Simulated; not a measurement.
# What other settings do to the phonons of (SiC)1(MgO)3 [0001] superlattice, started as wurtzite, part 2 of 2

Which inputs matter for the phonons of (SiC)1(MgO)3 [0001] superlattice, started as wurtzite, and which break the run?

DFT PBEsol, scalar-relativistic, plane waves, PAW.

So far. Step 2 (Modes at Γ): Before it was imposed, the acoustic sum rule was missed by 2.2e-4 eV/Å². Small misses are needed for a sound result but don't prove that mesh and cutoff are converged. The lowest optical mode is imaginary, 307.1i cm⁻¹, so the energy falls along it.

The structure was built from a prototype and need not be the compound's stable phase.

## 4. Test: first element's mass doubled

The change under test: first element's mass doubled. Force constants stay, and frequencies scale with the masses. Against the base run the input also has a 2×2×1 q mesh.

File input.yaml:

```yaml
crystal:
  lattice:
    - [3.3151963347, 0.0, 0.0]
    - [-1.6575981673, 2.8710442444, 0.0]
    - [0.0, 0.0, 10.3376472504]
  atoms:
    - { symbol: C, position: [0.3333333333, 0.6666666667, 0.1757132718] }
    - { symbol: Mg, position: [0.6666666667, 0.3333333333, 0.2549953568] }
    - { symbol: Mg, position: [0.3333333333, 0.6666666667, 0.495321953] }
    - { symbol: Mg, position: [0.6666666667, 0.3333333333, 0.7348127706] }
    - { symbol: O, position: [0.6666666667, 0.3333333333, 0.4508227608] }
    - { symbol: O, position: [0.3333333333, 0.6666666667, 0.6900257389] }
    - { symbol: O, position: [0.6666666667, 0.3333333333, 0.9369077861] }
    - { symbol: Si, position: [0.3333333333, 0.6666666667, 0.0114003619] }
kpoints:
  mp_grid: { grid: [12, 12, 4] }
hamiltonian:
  xc: pbesol
scf:
  occupations: { method: methfessel_paxton, width: 0.2 }
output:
  eigenvalues: true
phonons:
  method: dfpt
  qmesh: [2, 2, 1]
  temperatures: { t_max: 1000, t_step: 50 }
  qpath:
    path:
      - [[0.0, 0.0, 0.0], [0.5, 0.0, 0.0], [0.33333333, 0.33333333, 0.0], [0.0, 0.0, 0.0], [0.0, 0.0, 0.5], [0.5, 0.0, 0.5], [0.33333333, 0.33333333, 0.5], [0.0, 0.0, 0.5]]
      - [[0.5, 0.0, 0.5], [0.5, 0.0, 0.0]]
      - [[0.33333333, 0.33333333, 0.5], [0.33333333, 0.33333333, 0.0]]
    npoints: 10
  masses: [{ species: C, mass: 24.022 }]
```

Started as:

```
dft run input.yaml --threads 4 --pin off --max-ram 14336MiB --backend cpu --events-out ev --progress --plain --runs-dir out
```

Numbers of over 12 decimals in the logs are rounded to 6 here.

What it wrote:

```text
Engine: dft, x86_64-unknown-linux-gnu
Pseudopotentials: kind: paw
Pseudopotential: C, paw, valence charge 4, recommended cutoff 420 eV (normal), C.paw
Pseudopotential: Mg, paw, valence charge 10, recommended cutoff 420 eV (normal), Mg.paw
Pseudopotential: O, paw, valence charge 6, recommended cutoff 420 eV (normal), O.paw
Pseudopotential: Si, paw, valence charge 4, recommended cutoff 420 eV (normal), Si.paw
Functional definition: PBEsol
  exchange = pbesol_x
  correlation = pbesol_c
Crystal: 8 atoms, lattice volume = 98.395 Å³
Basis set: ecut = 420 eV, 1967 PW (Γ), exchange–correlation on 48×48×144 points (8 copies of the dense FFT grid, shifted against one another)
Bands: 36, of which v1, the nominal top of the filled ones, is band 28 counted from 1 (27 counted from 0)
Symmetry: 6 space group operations
k-points: 69 of 576 (time reversal used)
Non-local potential: C, projectors of the file, l = 0: 2, l = 1: 2, l = 2: 1
Non-local potential: Mg, projectors of the file, l = 0: 3, l = 1: 2, l = 2: 1
Non-local potential: O, projectors of the file, l = 0: 2, l = 1: 2, l = 2: 1
Non-local potential: Si, projectors of the file, l = 0: 2, l = 1: 2, l = 2: 2
PAW form: soft (Blöchl's): semilocal exchange-correlation on the pseudo side does not see the compensation charge
PAW frozen core: C, regenerated for the run's functional, and the local potential with it (the file was generated under x = pbe(κ = 0.804, μ = 0.219515), c = pbe(β = 0.066725))
PAW frozen core: Mg, regenerated for the run's functional, and the local potential with it (the file was generated under x = pbe(κ = 0.804, μ = 0.219515), c = pbe(β = 0.066725))
PAW frozen core: O, regenerated for the run's functional, and the local potential with it (the file was generated under x = pbe(κ = 0.804, μ = 0.219515), c = pbe(β = 0.066725))
PAW frozen core: Si, regenerated for the run's functional, and the local potential with it (the file was generated under x = pbe(κ = 0.804, μ = 0.219515), c = pbe(β = 0.066725))
PAW one-centre angular grid: C, 110 points (default); XC on 64 Gauss nodes
PAW one-centre angular grid: Mg, 110 points (default); XC on 64 Gauss nodes
PAW one-centre angular grid: O, 110 points (default); XC on 64 Gauss nodes
PAW one-centre angular grid: Si, 110 points (default); XC on 64 Gauss nodes
Initial density: superposition of atomic densities (neutral atoms: chi_scale 0, normalization atom), corrected by the library's trained network
Initial wavefunctions: pseudopotential atomic-orbital guess
Functional: x = pbesol(κ = 0.804, μ = 0.123457), c = pbesol(β = 0.046)
SCF iter   1: F=—  HF=-8290.434053 eV  |F-HF|=—  |Δ(HF+E_count)|=         —  Δρ=1.49e-2  dr2=4.83e-1  ethr=1.77e-3  ⟨swp⟩=6.7  Hψ=11089  notcnv=0
[...]
SCF iter   4: F=—  HF=-8290.354156 eV  |F-HF|=—  |Δ(HF+E_count)|=   7.57e-3  S|Δr|=    0.00e0  Δρ=1.16e-3  dr2=2.06e-2  ethr=9.16e-5  ⟨swp⟩=1.0  Hψ=2703  notcnv=0  defer=14
SCF iter   5: F=—  HF=-8290.349666 eV  |F-HF|=—  |Δ(HF+E_count)|=   4.49e-3  S|Δr|=    0.00e0  Δρ=8.94e-4  dr2=6.39e-3  ethr=3.67e-5  ⟨swp⟩=1.0  Hψ=2674  notcnv=0  defer=38
SCF iter   6: F=—  HF=-8290.347939 eV  |F-HF|=—  |Δ(HF+E_count)|=   1.73e-3  S|Δr|=    0.00e0  Δρ=4.53e-4  dr2=1.52e-3  ethr=1.14e-5  ⟨swp⟩=2.6  Hψ=4157  notcnv=0  defer=42
SCF iter   7: F=—  HF=-8290.347594 eV  |F-HF|=—  |Δ(HF+E_count)|=   3.44e-4  S|Δr|=    0.00e0  Δρ=2.08e-4  dr2=2.58e-4  ethr=2.71e-6  ⟨swp⟩=2.2  Hψ=4053  notcnv=0  defer=42
SCF iter   8: F=—  HF=-8290.347548 eV  |F-HF|=—  |Δ(HF+E_count)|=   4.63e-5  S|Δr|=    0.00e0  Δρ=9.65e-5  dr2=5.60e-5  ethr=4.61e-7  ⟨swp⟩=2.0  Hψ=3332  notcnv=0  defer=70
SCF iter   9: F=—  HF=-8290.347542 eV  |F-HF|=—  |Δ(HF+E_count)|=   5.66e-6  S|Δr|=    0.00e0  Δρ=4.24e-5  dr2=1.72e-5  ethr=1.00e-7  ⟨swp⟩=1.0  Hψ=2385  notcnv=0  defer=75
SCF iter  10: F=—  HF=-8290.347541 eV  |F-HF|=—  |Δ(HF+E_count)|=   1.60e-6  S|Δr|=    0.00e0  Δρ=2.75e-5  dr2=4.70e-6  ethr=3.07e-8  ⟨swp⟩=2.4  Hψ=4057  notcnv=0  defer=77
SCF iter  11: F=—  HF=-8290.347541 eV  |F-HF|=—  |Δ(HF+E_count)|=   1.73e-7  S|Δr|=    0.00e0  Δρ=2.09e-5  dr2=1.24e-6  ethr=8.39e-9  ⟨swp⟩=2.7  Hψ=4425  notcnv=0  defer=88
SCF iter  12: F=—  HF=-8290.347541 eV  |F-HF|=—  |Δ(HF+E_count)|=   4.00e-7  S|Δr|=    0.00e0  Δρ=7.90e-6  dr2=1.76e-7  ethr=2.21e-9  ⟨swp⟩=2.9  Hψ=4376  notcnv=0  defer=88
SCF iter  13: F=—  HF=-8290.347541 eV  |F-HF|=—  |Δ(HF+E_count)|=   2.65e-9  S|Δr|=    0.00e0  Δρ=2.12e-6  dr2=6.36e-9  ethr=3.15e-10  ⟨swp⟩=2.0  Hψ=3009  notcnv=0  defer=88
SCF iter  14: F=—  HF=-8290.347541 eV  |F-HF|=—  |Δ(HF+E_count)|=   2.58e-9  S|Δr|=    0.00e0  Δρ=7.79e-7  dr2=9.69e-10  ethr=1.13e-11  ⟨swp⟩=2.0  Hψ=3269  notcnv=0  defer=89
SCF iter  15: F=—  HF=-8290.347541 eV  |F-HF|=—  |Δ(HF+E_count)|=  4.73e-11  S|Δr|=    0.00e0  Δρ=3.83e-7  dr2=2.28e-10  ethr=1.73e-12  ⟨swp⟩=2.0  Hψ=3187  notcnv=0  defer=89
SCF iter  16: F=—  HF=-8290.347541 eV  |F-HF|=—  |Δ(HF+E_count)|=  1.27e-11  S|Δr|=    0.00e0  Δρ=1.29e-7  dr2=6.85e-11  ethr=1.00e-12  ⟨swp⟩=1.9  Hψ=2417  notcnv=0  defer=89
SCF iter  17: F=—  HF=-8290.347541 eV  |F-HF|=—  |Δ(HF+E_count)|=  5.46e-12  S|Δr|=    0.00e0  Δρ=4.37e-8  dr2=1.77e-11  ethr=1.00e-12  ⟨swp⟩=1.0  Hψ=2343  notcnv=0  defer=89
SCF iter  18: F=-8290.347541 eV  HF=-8290.347541 eV  |F-HF|=5.46e-12  |Δ(HF+E_count)|=  5.46e-12  S|Δr|=    0.00e0  Δρ=2.34e-8  dr2=4.59e-12  ethr=1.00e-12  ⟨swp⟩=11.5  Hψ=11930  notcnv=0
SCF 1 converged in 18 iterations: F = -8290.347541 eV  dr2 = 4.59e-12
[...]
phonons: the bands overlap, so this run is a metal and interpolates without the dipole-dipole term. If the crystal is really an insulator or semiconductor, its LO-TO splitting is missing
NSCF: frozen V_eff on 69 k-points
NSCF: frozen V_eff on 164 k-points
DFPT response loops at q = (0, 0, 0) (fractional): preconditioner auto → Kerker (q_TF=auto, 2.484 Å⁻¹) (partly filled bands, converged f_vac=0.008); β = 1.00, the filter's whole step (`scf.mixing.beta` (0.50) is not read by the response loops under this deck's `scf.mixing.preconditioner`; to damp them name `kerker` or `kerker_dos`, under which they read `scf.mixing.beta`, and type it under 1.00, their step now; both keys bind the ground state too); Broyden in place of MSR1
NSCF: frozen V_eff on 328 k-points
DFPT response loops at q = (0, -0.5, 0) (fractional): mixed as the last ones told, above
```

Wall time 4 min (4 threads of Intel Xeon Platinum 8488C (Sapphire Rapids), shared host); peak memory 1.6 GiB.

The run was cut off at the time limit after its SCF cycle had converged; no result of it is taken.

The program's message: “Warning: RAYON_”

## 5. What came out

```
highest optical mode at the zone centre (no LO-TO term), base : 1009 cm⁻¹
lowest optical zone-centre mode, base                         : -307 cm⁻¹
```

With a typed displacement of 0.3 Å the run was stopped at its time limit after 240 s, which says nothing on the setting. With first element's mass doubled the run was stopped at its time limit after 240 s, which says nothing on the setting. The base run itself has imaginary modes: it ran to its end, but the structure is not a minimum. With no gap, or one that is small against the smearing, the frequencies hang on the k mesh and the smearing, most of all near Kohn anomalies. The starting cell was built on a prototype and not taken from a measurement, so the phase need not exist. These are harmonic frequencies at zero temperature: anharmonic shifts, linewidths and thermal expansion are left out.

[Logs are printed without paths, hosts, clocks, repeated set-up lines and the standing remarks that a program may print on its own settings, such as how far it seeks lower states.]

[Hosts, paths, dates, database ids (printed as entryN), source tags and the programs' standing remarks are cut or masked in the printed files.]
